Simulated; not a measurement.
# Is CaCuPt in the AlB2 type a stable metal?

Question: is the lattice of CaCuPt in the AlB2 type stable, and if so, what are its coupling constant and resistivity?

Method: DFT PBEsol, scalar-relativistic, plane waves, PAW; PAW set soft_1.

The structure was built from a prototype and need not be the compound's stable phase.

### 1. Starting point

It takes space group P-6m2 (No. 187, hexagonal). Conventional cell: a = 4.259 Å, b = 4.259 Å, c = 4.472 Å, α = 90.00°, β = 90.00°, γ = 120.00°. Ca has 6 Pt at 3.32 Å and 6 Cu at 3.32 Å nearest. Nearest to Cu lie 3 Pt at 2.46 Å and 6 Ca at 3.32 Å. Nearest to Pt lie 3 Cu at 2.46 Å and 6 Ca at 3.32 Å. Farther neighbours are not listed.

### 2. Rough relaxation

Large forces or a large pressure at the start call for a first relaxation with loose thresholds.

input.yaml reads:

```yaml
crystal:
  lattice:
    - [4.25913, 0.0, 0.0]
    - [-2.12956, 3.68851, 0.0]
    - [0.0, 0.0, 4.47209]
  atoms:
    - { symbol: Ca, position: [0.0, 0.0, 0.0] }
    - { symbol: Cu, position: [0.33333333, 0.66666667, 0.5] }
    - { symbol: Pt, position: [0.66666667, 0.33333333, 0.5] }
kpoints:
  mp_grid: { grid: [6, 6, 4] }
hamiltonian:
  xc: pbesol
  pseudopotentials: { kind: paw, paw: { folder: soft_1 }, xc_functional: pbe }
scf:
  occupations: { method: gaussian, width: 0.1 }
output:
  forces: true
  stress: true
  eigenvalues: true
relax:
  adjacent_minimum: "off"
  f_tol: 0.05
  max_steps: 80
  cell: { stress_tol: 0.5 }
```

Started as:

```sh
$ dft run input.yaml --threads 4 --pin off --max-ram 12288MiB --backend cpu --events-out ev --progress --plain --runs-dir out
```

Numbers of over 12 decimals in the logs are rounded to 6 here.

What it wrote:

```text
The last accepted step is kept in <dir> (removed where the run ends without a failure and the disk answers)
Engine: dft, aarch64-unknown-linux-gnu
Pseudopotentials: kind: paw
Pseudopotential: Ca, paw, valence charge 10, recommended cutoff 420 eV (normal), soft_1/Ca.paw
Pseudopotential: Cu, paw, valence charge 19, recommended cutoff 420 eV (normal), soft_1/Cu.paw
Pseudopotential: Pt, paw, valence charge 18, recommended cutoff 420 eV (normal), soft_1/Pt.paw
Functional definition: PBEsol
  exchange = pbesol_x
  correlation = pbesol_c
Crystal: 3 atoms, lattice volume = 70.256 Å³
Basis set: ecut = 420 eV, 1389 PW (Γ), exchange–correlation on 60×60×60 points (8 copies of the dense FFT grid, shifted against one another)
Bands: 29, of which v1, the nominal top of the filled ones, is band 24 counted from 1 (23 counted from 0)
Symmetry: 12 space group operations
Space group: P-6m2 (ITA 187), of the structure as read, at distance tolerance 4.1e-5 Å
k-points: 21 of 144 (time reversal used)
Non-local potential: Ca, projectors of the file, l = 0: 3, l = 1: 2, l = 2: 2
Non-local potential: Cu, projectors of the file, l = 0: 3, l = 1: 2, l = 2: 3, l = 3: 1
Non-local potential: Pt, projectors of the file, l = 0: 3, l = 1: 2, l = 2: 2, l = 3: 1
PAW form: soft (Blöchl's): semilocal exchange-correlation on the pseudo side does not see the compensation charge
PAW frozen core: Ca, regenerated for the run's functional, and the local potential with it (the file was generated under x = pbe(κ = 0.804, μ = 0.219515), c = pbe(β = 0.066725))
PAW frozen core: Cu, regenerated for the run's functional, and the local potential with it (the file was generated under x = pbe(κ = 0.804, μ = 0.219515), c = pbe(β = 0.066725))
PAW frozen core: Pt, regenerated for the run's functional, and the local potential with it (the file was generated under x = pbe(κ = 0.804, μ = 0.219515), c = pbe(β = 0.066725))
PAW one-centre angular grid: Ca, 110 points (default); XC on 64 Gauss nodes
PAW one-centre angular grid: Cu, 590 points (default); XC on 64 Gauss nodes
PAW one-centre angular grid: Pt, 590 points (default); XC on 64 Gauss nodes
Initial density: superposition of atomic densities (chi_scale 0.1, normalization cell, long waves kept (reshape's long-wave potential 0.00 eV rms))
Initial wavefunctions: pseudopotential atomic-orbital guess
Functional: x = pbesol(κ = 0.804, μ = 0.123457), c = pbesol(β = 0.046)
SCF iter   1: F=—  HF=-20776.111291 eV  |F-HF|=—  |Δ(HF+E_count)|=         —  Δρ=2.85e-1  dr2=8.29e1  ethr=3.10e-3  ⟨swp⟩=7.3  Hψ=2905  notcnv=0
preconditioner: auto → Kerker (q_TF=auto, 2.551 Å⁻¹)  [metal: Δε(μ)=0.025 eV  Ē_g=3.154 eV  σ=0.100 eV  W_gap=0.14  n_scr=20 (ndim 8)  ℏωp=21.2 eV  f_vac=0.000  D(μ)=3.67/eV (n_scr^D=28)]
SCF iter   2: F=—  HF=-20769.889846 eV  |F-HF|=—  |Δ(HF+E_count)|=    6.22e0  Δρ=9.01e-2  dr2=7.83e0  ethr=3.10e-3  ⟨swp⟩=3.2  Hψ=1377  notcnv=0  defer=10
SCF iter   3: F=—  HF=-20769.028143 eV  |F-HF|=—  |Δ(HF+E_count)|=   8.62e-1  Δρ=3.71e-2  dr2=1.49e0  ethr=3.10e-3  ⟨swp⟩=2.0  Hψ=1035  notcnv=0  defer=18
SCF iter   4: F=—  HF=-20768.829917 eV  |F-HF|=—  |Δ(HF+E_count)|=   1.98e-1  Δρ=1.02e-2  dr2=1.58e-1  ethr=3.10e-3  ⟨swp⟩=2.1  Hψ=771  notcnv=0  defer=21
SCF iter   5: F=—  HF=-20768.812453 eV  |F-HF|=—  |Δ(HF+E_count)|=   1.75e-2  Δρ=3.65e-3  dr2=3.04e-2  ethr=3.37e-4  ⟨swp⟩=1.3  Hψ=711  notcnv=0  defer=21
SCF iter   6: F=—  HF=-20768.806890 eV  |F-HF|=—  |Δ(HF+E_count)|=   5.56e-3  Δρ=4.97e-3  dr2=1.45e-2  ethr=6.48e-5  ⟨swp⟩=2.0  Hψ=914  notcnv=0  defer=21
SCF iter   7: F=—  HF=-20768.805052 eV  |F-HF|=—  |Δ(HF+E_count)|=   1.84e-3  Δρ=1.04e-3  dr2=1.72e-3  ethr=3.08e-5  ⟨swp⟩=2.4  Hψ=769  notcnv=0  defer=21
SCF iter   8: F=—  HF=-20768.804669 eV  |F-HF|=—  |Δ(HF+E_count)|=   3.83e-4  Δρ=4.09e-4  dr2=2.43e-4  ethr=3.65e-6  ⟨swp⟩=2.0  Hψ=828  notcnv=0  defer=21
SCF iter   9: F=—  HF=-20768.804622 eV  |F-HF|=—  |Δ(HF+E_count)|=   4.75e-5  Δρ=1.18e-4  dr2=8.79e-6  ethr=5.16e-7  ⟨swp⟩=2.0  Hψ=885  notcnv=0  defer=21
SCF iter  10: F=—  HF=-20768.804603 eV  |F-HF|=—  |Δ(HF+E_count)|=   1.85e-5  Δρ=3.56e-5  dr2=1.13e-6  ethr=1.87e-8  ⟨swp⟩=2.4  Hψ=997  notcnv=0  defer=22
SCF iter  11: F=—  HF=-20768.804603 eV  |F-HF|=—  |Δ(HF+E_count)|=   1.06e-7  Δρ=1.22e-5  dr2=1.11e-7  ethr=2.41e-9  ⟨swp⟩=2.1  Hψ=868  notcnv=0  defer=22
SCF iter  12: F=-20768.804603 eV  HF=-20768.804603 eV  |F-HF|=1.42e-9  |Δ(HF+E_count)|=   2.11e-8  Δρ=3.12e-6  dr2=8.42e-9  ethr=2.13e-10  ⟨swp⟩=8.1  Hψ=2327  notcnv=0
SCF 1 converged in 12 iterations: F = -20768.804603 eV  dr2 = 8.42e-9
  greatest PAW one-centre occupation: 1.000 electrons in one spin orbital (limit 2), on the Cu atom at site 1 (counted from 0), in its partial waves of l = 0
relax step   1: F+E_penalty+E_count = -20768.80460330 eV  Δ(F+E_penalty+E_count) = +0.000e0 eV  max|allowed force component| = 4.934e-17 eV/Å  Δτ_max = 0.0000 Å  P = -8.098 GPa  Ω = 70.256 Å³  (12 SCF iters, dr2 threshold 1.00e-7 eV, accepted)
Crystal: 3 atoms, lattice volume = 64.636 Å³
Basis set: ecut = 420 eV, 1233 PW (Γ), exchange–correlation on 60×60×60 points (8 copies of the dense FFT grid, shifted against one another)
Initial density: handed on by an earlier stage of this run
Initial wavefunctions: those handed on with the density
iter 1 solved again at ethr=8.90e-4 eV; its pass at ethr=3.10e-3 eV (dr2=4.19e-1 eV) is discarded
SCF iter   1: F=—  HF=-20769.142511 eV  |F-HF|=—  |Δ(HF+E_count)|=         —  Δρ=2.37e-2  dr2=4.23e-1  ethr=8.90e-4  ⟨swp⟩=1.0  Hψ=2854  notcnv=0
preconditioner: auto → Kerker (q_TF=auto, 2.587 Å⁻¹)  [metal: Δε(μ)=0.069 eV  Ē_g=9.526 eV  σ=0.100 eV  W_gap=0.35  n_scr=20 (ndim 8)  ℏωp=24.9 eV  f_vac=0.000  D(μ)=3.18/eV (n_scr^D=22)]
SCF iter   2: F=—  HF=-20769.093231 eV  |F-HF|=—  |Δ(HF+E_count)|=   4.93e-2  Δρ=6.73e-3  dr2=6.71e-2  ethr=8.90e-4  ⟨swp⟩=2.0  Hψ=717  notcnv=0
SCF iter   3: F=—  HF=-20769.081715 eV  |F-HF|=—  |Δ(HF+E_count)|=   1.15e-2  Δρ=3.74e-3  dr2=1.57e-2  ethr=1.43e-4  ⟨swp⟩=2.1  Hψ=839  notcnv=0
SCF iter   4: F=—  HF=-20769.079383 eV  |F-HF|=—  |Δ(HF+E_count)|=   2.33e-3  Δρ=1.26e-3  dr2=2.05e-3  ethr=3.35e-5  ⟨swp⟩=1.3  Hψ=630  notcnv=0
SCF iter   5: F=—  HF=-20769.078832 eV  |F-HF|=—  |Δ(HF+E_count)|=   5.51e-4  Δρ=3.02e-4  dr2=6.00e-5  ethr=4.36e-6  ⟨swp⟩=2.0  Hψ=872  notcnv=0  defer=1
SCF iter   6: F=—  HF=-20769.078848 eV  |F-HF|=—  |Δ(HF+E_count)|=   1.61e-5  Δρ=1.34e-4  dr2=1.18e-5  ethr=1.28e-7  ⟨swp⟩=2.0  Hψ=875  notcnv=0  defer=1
SCF iter   7: F=—  HF=-20769.078850 eV  |F-HF|=—  |Δ(HF+E_count)|=   2.30e-6  Δρ=7.00e-5  dr2=3.92e-6  ethr=2.51e-8  ⟨swp⟩=2.0  Hψ=1093  notcnv=0  defer=1
[...]
Basis set: ecut = 420 eV, 1183 PW (Γ), exchange–correlation on 60×60×60 points (8 copies of the dense FFT grid, shifted against one another)
iter 1 solved again at ethr=3.99e-4 eV; its pass at ethr=3.10e-3 eV (dr2=1.87e-1 eV) is discarded
SCF iter   1: F=—  HF=-20769.247121 eV  |F-HF|=—  |Δ(HF+E_count)|=         —  Δρ=1.60e-2  dr2=1.90e-1  ethr=3.99e-4  ⟨swp⟩=1.0  Hψ=2855  notcnv=0
preconditioner: auto → Resta (q_TF=auto, 2.614 Å⁻¹)  ε∞=7.9  [insulator: Δε(μ)=0.113 eV  Ē_g=9.770 eV  σ=0.100 eV  W_gap=0.55  n_scr=20 (ndim 8)  ℏωp=25.6 eV  f_vac=0.000  D(μ)=2.46/eV (n_scr^D=20)  ε∞_Penn≈7.9]
SCF iter   2: F=—  HF=-20769.221992 eV  |F-HF|=—  |Δ(HF+E_count)|=   2.51e-2  Δρ=4.45e-3  dr2=2.69e-2  ethr=3.99e-4  ⟨swp⟩=2.0  Hψ=719  notcnv=0
SCF iter   3: F=—  HF=-20769.216788 eV  |F-HF|=—  |Δ(HF+E_count)|=   5.20e-3  Δρ=2.46e-3  dr2=5.26e-3  ethr=5.73e-5  ⟨swp⟩=2.1  Hψ=814  notcnv=0
SCF iter   4: F=—  HF=-20769.215922 eV  |F-HF|=—  |Δ(HF+E_count)|=   8.66e-4  Δρ=7.64e-4  dr2=5.30e-4  ethr=1.12e-5  ⟨swp⟩=2.4  Hψ=787  notcnv=0
SCF iter   5: F=—  HF=-20769.215785 eV  |F-HF|=—  |Δ(HF+E_count)|=   1.36e-4  Δρ=1.35e-4  dr2=7.74e-6  ethr=1.13e-6  ⟨swp⟩=2.0  Hψ=840  notcnv=0
SCF iter   6: F=—  HF=-20769.215789 eV  |F-HF|=—  |Δ(HF+E_count)|=   3.60e-6  Δρ=4.96e-5  dr2=1.01e-6  ethr=1.65e-8  ⟨swp⟩=2.0  Hψ=1104  notcnv=0
SCF iter   7: F=—  HF=-20769.215790 eV  |F-HF|=—  |Δ(HF+E_count)|=   6.71e-7  Δρ=2.97e-5  dr2=4.41e-7  ethr=6.38e-10  ⟨swp⟩=5.6  Hψ=2608  notcnv=0
SCF iter   8: F=-20769.215789 eV  HF=-20769.215790 eV  |F-HF|=5.63e-8  |Δ(HF+E_count)|=   1.43e-7  Δρ=1.14e-5  dr2=6.27e-8  ethr=6.38e-10  ⟨swp⟩=4.1  Hψ=2238  notcnv=0
SCF 3 converged in 8 iterations: F = -20769.215789 eV  dr2 = 6.27e-8
relax step   3: F+E_penalty+E_count = -20769.21578945 eV  Δ(F+E_penalty+E_count) = -1.369e-1 eV  max|allowed force component| = 1.850e-17 eV/Å  Δτ_max = 0.0000 Å  P = -1.173 GPa  Ω = 60.827 Å³  energy of the carried Pulay correction = +1.848e-3 eV  (8 SCF iters, dr2 threshold 3.00e-7 eV, accepted)
[...]
relax step   4: F+E_penalty+E_count = -20769.26661795 eV  Δ(F+E_penalty+E_count) = -5.083e-2 eV  max|allowed force component| = 6.785e-17 eV/Å  Δτ_max = 0.0000 Å  P = +0.661 GPa  Ω = 58.202 Å³  energy of the carried Pulay correction = +2.358e-3 eV  (8 SCF iters, dr2 threshold 3.00e-7 eV, accepted)
[...]
relax step   5: F+E_penalty+E_count = -20769.26831316 eV  Δ(F+E_penalty+E_count) = -1.695e-3 eV  max|allowed force component| = 1.789e-16 eV/Å  Δτ_max = 0.0000 Å  P = +0.104 GPa  Ω = 58.366 Å³  energy of the carried Pulay correction = +2.304e-3 eV  (6 SCF iters, dr2 threshold 3.00e-7 eV, accepted)
Basis set: ecut = 420 eV, 1159 PW (Γ), exchange–correlation on 60×60×54 points (8 copies of the dense FFT grid, shifted against one another)
Initial wavefunctions: pseudopotential atomic-orbital guess (no wavefunctions were taken with the density)
iter 1 solved again at ethr=4.53e-6 eV; its pass at ethr=3.10e-3 eV (dr2=2.13e-3 eV) is discarded
SCF iter   1: F=—  HF=-20769.266144 eV  |F-HF|=—  |Δ(HF+E_count)|=         —  Δρ=2.57e-4  dr2=7.46e-6  ethr=4.53e-6  ⟨swp⟩=2.0  Hψ=3734  notcnv=0
eigensolver tolerance schedule: the retry pair's looser diagonalisation over-reported the residual by 284.45 of it (diagonalisation noise at 0.71 of the residual, at the tolerance the schedule requests for it); recorded, not acted on — ethr = c·dr2/N_el stays at c = 1.0e-1
preconditioner: auto → Resta (q_TF=auto, 2.632 Å⁻¹)  ε∞=7.8  [insulator: Δε(μ)=0.104 eV  Ē_g=10.022 eV  σ=0.100 eV  W_gap=0.54  n_scr=20 (ndim 8)  ℏωp=26.2 eV  f_vac=0.000  D(μ)=1.24/eV (n_scr^D=8)  ε∞_Penn≈7.8]
SCF iter   2: F=—  HF=-20769.266154 eV  |F-HF|=—  |Δ(HF+E_count)|=   1.07e-5  Δρ=2.77e-4  dr2=2.26e-5  ethr=1.59e-8  ⟨swp⟩=2.0  Hψ=1106  notcnv=0
SCF iter   3: F=—  HF=-20769.266164 eV  |F-HF|=—  |Δ(HF+E_count)|=   9.88e-6  Δρ=1.14e-4  dr2=3.37e-6  ethr=1.59e-8  ⟨swp⟩=2.0  Hψ=1105  notcnv=0
SCF iter   4: F=—  HF=-20769.266158 eV  |F-HF|=—  |Δ(HF+E_count)|=   6.34e-6  Δρ=1.12e-5  dr2=1.68e-8  ethr=7.16e-9  ⟨swp⟩=2.0  Hψ=1104  notcnv=0
SCF iter   5: F=—  HF=-20769.266158 eV  |F-HF|=—  |Δ(HF+E_count)|=   1.88e-7  Δρ=5.08e-6  dr2=2.95e-9  ethr=3.57e-11  ⟨swp⟩=2.0  Hψ=1105  notcnv=0
SCF iter   6: F=-20769.266158 eV  HF=-20769.266158 eV  |F-HF|=2.80e-10  |Δ(HF+E_count)|=   6.91e-9  Δρ=9.70e-7  dr2=3.60e-10  ethr=6.27e-12  ⟨swp⟩=4.0  Hψ=1920  notcnv=0
SCF 6 converged in 6 iterations: F = -20769.266158 eV  dr2 = 3.60e-10
relax step   6: F+E_penalty+E_count = -20769.26615813 eV  Δ(F+E_penalty+E_count) = +2.155e-3 eV  max|allowed force component| = 1.727e-16 eV/Å  Δτ_max = 0.0000 Å  P = +0.103 GPa  Ω = 58.366 Å³  stress off target by 1.59e-1 GPa  SCF on the basis re-selected at this cell (its energy is not comparable with the rows above)  (6 SCF iters)
basis re-selected at this cell: Δ(F+E_penalty+E_count) = +2.155e-3 eV, ΔP = -0.001 GPa vs the last step (what re-selecting the basis moved, of the pressure what is left beyond the Pulay correction that the steps carried, after the strain that the cell walked since its last selection, with what the two solves' SCF thresholds leave and, on support functions, any second-order correction that the steps lacked; it is no measure of the basis error at this ecutwfc). The dense FFT grid was sized anew with the basis: this SCF ran on 30×30×27 points, the steps before it on 30×30×30, so part of this shift can come from that change (see relax.cell in the input reference). [rest of the remark cut]
SCF converged after 6 iterations
Free energy (F): -20769.266158 eV
Harris-Foulkes:  -20769.266158 eV  (|F-HF|=2.80e-10)
Internal energy: -20769.259944 eV  (E = F + TS)
E sigma→0 (E₀):  -20769.263051 eV
Entropy (-TS):   -0.006214 eV (-2.071 meV/atom)
Fermi energy:    12.258520 eV
--- Per-component energies (eV) ---
  E_band       = -838.357499
  E_kinetic    = 1117.923716
  E_local      = -8553.801504  (includes V_loc(G=0)·N_el)
  E_nonlocal   = 1192.466192
  E_hartree    = 3531.867428
  E_xc         = -426.433605
  E_vxc        = -518.052743  (∫ρ·V_xc dr)
  E_paw        = -11972.223222  (= ΣΔE_a)
  E_vpaw       = -1140.628336  (= ΣTr[D̂ρ^β])
  E_aug_tail   = 0.002177  (compensation charges beyond the density's cutoff)
  E_ewald      = -5659.673154
  E_core_change = 0.612028  (= ΣΔE_core)
  E_smearing   = -0.006214  (= −TS)
  E_closure    = -0.000000  (closes the sum)
  Σ components = -20769.266158   (vs F -20769.266158, Δ=0.00e0)
--- Forces (eV/Å), atoms counted from 1 ---
  atom   1  Ca     0.00000000     0.00000000     0.00000000
  atom   2  Cu    -0.00000000    -0.00000000    -0.00000000
  atom   3  Pt     0.00000000     0.00000000     0.00000000
  max |Σ_I F_I| component: 1.48e-16 eV/Å
--- Stress (GPa, compression-positive) ---
        0.158656       0.000000       0.000000
       -0.000000       0.158656      -0.000000
        0.000000      -0.000000      -0.009195
  P = ⅓ Tr σ = 0.1027 GPa (1.027 kbar)
--- Band table (eV; the first three rows and the last of 21) ---
  k-point 0: bands = [... 20 lower, 10.3610, 10.7109, 10.7109, 14.8753, 14.8753, 15.4169, 16.6720, 17.5885, ... 1 higher]
  k-point 1: bands = [... 20 lower, 10.6230, 10.6907, 10.6907, 13.4297, 15.6662, 15.6662, 16.9632, 17.3743, ... 1 higher]
  k-point 2: bands = [... 20 lower, 10.1833, 10.6725, 10.6725, 11.3967, 16.9279, 16.9279, 17.0598, 17.0598, ... 1 higher]
  k-point 20: bands = [... 20 lower, 11.0091, 11.2663, 11.6436, 11.8049, 13.3659, 13.7108, 14.0409, 17.8639, ... 1 higher]
--- Relaxed structure (5 steps of the walk, 5 accepted, 1 SCFs on fresh bases) ---
  F+E_penalty+E_count = -20769.26615813 eV   max|allowed force component| = 1.727e-16 eV/Å   (the final SCF, on the basis selected at the relaxed cell)
  cell:  # Å, volume = 58.3660 Å³
    - [4.212967, -2.855464966501839e-6, 0.0]
    - [-2.106481, 3.648538, 0.0]
    - [0.0, 0.0, 3.797111]
  atoms:
    - { symbol: Ca, position: [0, 0, 0.0] }
    - { symbol: Cu, position: [0.333333, 0.666667, 0.5] }
    - { symbol: Pt, position: [0.666667, 0.333333, 0.5] }
```

Wall time 8.9 s (4 threads of Arm Neoverse V1, shared host); peak memory 0.34 GiB; 32 s of CPU time.

Step by step:

```
step  energy less that of the first step (eV)  largest force component (eV/Å)  pressure (GPa)  volume (Å³)
   1                                   0.0000                          0.0000           -8.10        70.26
   2                                  -0.2742                          0.0000           -4.25        64.64
   3                                  -0.4112                          0.0000           -1.17        60.83
   4                                  -0.4620                          0.0000            0.66        58.20
   5                                  -0.4637                          0.0000            0.10        58.37
  6*                                  -0.4616                          0.0000            0.10        58.37
```

Relaxation steps marked * repeat the geometry before them on a plane-wave basis chosen anew for their cell, so energy and pressure can jump there.

Forces are held to the 12 operations that the run works with; a distortion that breaks them can't arise in this run.

```
     cell as run  before  after   change
           a (Å)   4.259  4.213   -1.1 %
           b (Å)   4.259  4.213   -1.1 %
           c (Å)   4.472  3.797  -15.1 %
volume (Å³/atom)   23.42  19.46  -16.9 %
```

Final coordinates:

```xyz
3
Lattice="4.2130 0.0000 0.0000 -2.1065 3.6485 0.0000 0.0000 0.0000 3.7971" Properties=species:S:1:pos:R:3 pbc="T T T"
Ca    0.0000    0.0000    0.0000
Cu    0.0000    2.4324    1.8986
Pt    2.1065    1.2162    1.8986
```

This step gave:

- pressure: 0.1027 GPa
- volume per atom: 19.46 Å³/atom
- metallic on mesh: yes
- gap on the k-mesh: 0 eV

The largest force is now zero by symmetry and the largest stress component 0.16 GPa.

### 3. Relaxation

The structure is brought to rest under this functional.

input.yaml, the sections that differ from step 2:

```yaml
crystal:
  lattice:
    - [4.2129671623, -2.8555e-06, 0.0]
    - [-2.1064811083, 3.6485380156, 0.0]
    - [0.0, 0.0, 3.7971114572]
  atoms:
    - { symbol: Ca, position: [0.0, 0.0, 0.0] }
    - { symbol: Cu, position: [0.3333333333, 0.6666666667, 0.5] }
    - { symbol: Pt, position: [0.6666666667, 0.3333333333, 0.5] }
kpoints:
  mp_grid: { grid: [9, 9, 8] }
relax:
  adjacent_minimum: "off"
  f_tol: 0.005
  max_steps: 80
  cell: { stress_tol: 0.05 }
# hamiltonian, scf, output: as in step 2
```

What it wrote:

```text
[the first part of the log is left out]
  E_paw        = -11972.374200  (= ΣΔE_a)
  E_vpaw       = -1140.903574  (= ΣTr[D̂ρ^β])
  E_aug_tail   = 0.002149  (compensation charges beyond the density's cutoff)
  E_ewald      = -5673.614986
  E_core_change = 0.612028  (= ΣΔE_core)
  E_smearing   = -0.005360  (= −TS)
  E_closure    = 0.000000  (closes the sum)
  Σ components = -20769.261303   (vs F -20769.261303, Δ=0.00e0)
[...]
--- Stress (GPa, compression-positive) ---
        0.000368       0.000000       0.000000
        0.000000       0.000368       0.000000
        0.000000       0.000000       0.003079
  P = ⅓ Tr σ = 0.0013 GPa (0.013 kbar)
--- Band table (eV; the first three rows and the last of 60) ---
[...]
--- Relaxed structure (5 steps of the walk, 5 accepted, 1 SCFs on fresh bases) ---
[...]
cell:  # Å, volume = 58.1942 Å³
    - [4.222215, -2.8617188518171144e-6, 0.0]
    - [-2.111105, 3.656547, 0.0]
    - [0.0, 0.0, 3.769363]
  atoms:
    - { symbol: Ca, position: [0, 0, 0.0] }
    - { symbol: Cu, position: [0.333333, 0.666667, 0.500000] }
    - { symbol: Pt, position: [0.666667, 0.333333, 0.500000] }
```

The job ended after 18 s (4 threads; peak memory 0.41 GiB; 68 s of CPU time).

The steps of the relaxation:

```
step  energy less that of the first step (eV)  largest force component (eV/Å)  pressure (GPa)  volume (Å³)
   1                                   0.0000                          0.0000            0.05        58.37
   2                                  -0.0004                          0.0000            0.05        58.27
   3                                  -0.0005                          0.0000           -0.08        58.24
   4                                  -0.0005                          0.0000            0.06        58.14
   5                                  -0.0005                          0.0000            0.00        58.19
   6                                  -0.0005                          0.0000            0.00        58.19
```

The log counts 1 steps on a newly chosen plane-wave basis, not all of them marked here; energy and pressure can jump at such steps.

```
conventional cell, symmetrised  before  after  change
                         a (Å)   4.213  4.222  +0.2 %
                         b (Å)   4.213  4.222  +0.2 %
                         c (Å)   3.797  3.769  -0.7 %
              volume (Å³/atom)   19.46  19.40  -0.3 %
```

Final coordinates:

```xyz
3
Lattice="4.2222 0.0000 0.0000 -2.1111 3.6565 0.0000 0.0000 0.0000 3.7694" Properties=species:S:1:pos:R:3 pbc="T T T"
Ca    0.0000    0.0000    0.0000
Cu    0.0000    2.4377    1.8847
Pt    2.1111    1.2188    1.8847
```

This step gave:

```
pressure        : 0.001271 GPa
volume per atom : 19.40 Å³/atom
```

The largest force is now zero by symmetry and the largest stress component 0.0031 GPa.

(Part 1 of 4 ends here.)

[Logs are printed without paths, hosts, clocks, repeated set-up lines and the standing remarks that a program may print on its own settings, such as how far it seeks lower states.]

[Hosts, paths, dates, database ids (printed as entryN), source tags and the programs' standing remarks are cut or masked in the printed files.]
